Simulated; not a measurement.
Entries from a set of simulations; values are calculated unless marked as measured.

### Puckered SnS bilayer (AB) in a perpendicular field

The cell holds 8 atoms: 4 Sn and 4 S. Its edges and angles: a = 4.178 Å, b = 4.042 Å, c = 26.538 Å, α = 90.0°, β = 90.0°, γ = 90.0°. Regions: layer 1: puckered SnS, 4 atoms (2 Sn and 2 S); layer 2: puckered SnS, 4 atoms (2 Sn and 2 S). Vacuum lies along c.

```xyz
8
Lattice="4.1784 0.0000 0.0000 0.0000 4.0418 0.0000 0.0000 0.0000 26.5380" Properties=species:S:1:pos:R:3
Sn    0.1223    0.0000    9.0000
S     1.9512    2.0209    9.3180
S     4.0438    0.0000   11.5808
Sn    2.2394    2.0209   11.9028
Sn    0.1503    2.0209   14.6352
S     1.9546    0.0000   14.9572
S     4.0404    2.0209   17.2201
Sn    2.2115    0.0000   17.5380
```

```yaml
method: plane-wave DFT, PBE-D3(BJ), built-in PAW (and 1 further level or step)
program: unnamed code
settings_of_one_run: cutoff 420 eV, 10×12×1 k-mesh, smearing width 0.02585 eV, 2 layers, stack puckered SnS bilayer (AB), PAW set soft 2
cost: 12 runs, 9.8 min in all on 4 threads of Intel Xeon Platinum 8488C (Sapphire Rapids), shared host (the runs of this entry)
notes: The program’s warnings: xc potential rough in thin density. Semilocal functionals give gaps that are too small, and excitons are not included. Spin-orbit coupling is left out, which matters for the bands of elements this heavy.
gap_without_field: 1.15 eV
ionisation_energy_upper_face: 4.44 eV
electron_affinity_upper_face: 3.29 eV
equivalent_conductor_thickness_atoms_held: 10.7 Å
```

The induced dipole equals that of a perfect conductor 10.69 Å thick, while the outer atoms lie 8.54 Å apart; an out-of-plane ε follows only once a thickness t is chosen, by 1 − 1/ε = 10.69 Å / t. The gap goes from 1.15 eV to 1.09 eV at -0.4 V/Å.

[Logs are printed without paths, hosts, clocks, repeated set-up lines and the standing remarks that a program may print on its own settings, such as how far it seeks lower states.]

[Hosts, paths, dates, database ids (printed as entryN), source tags and the programs' standing remarks are cut or masked in the printed files.]

[Maps of the electrostatic potential energy from the program leave out the sawtooth potential of an applied field or a dipole correction, so their vacuum need not be flat; planar profiles and work functions include it.]
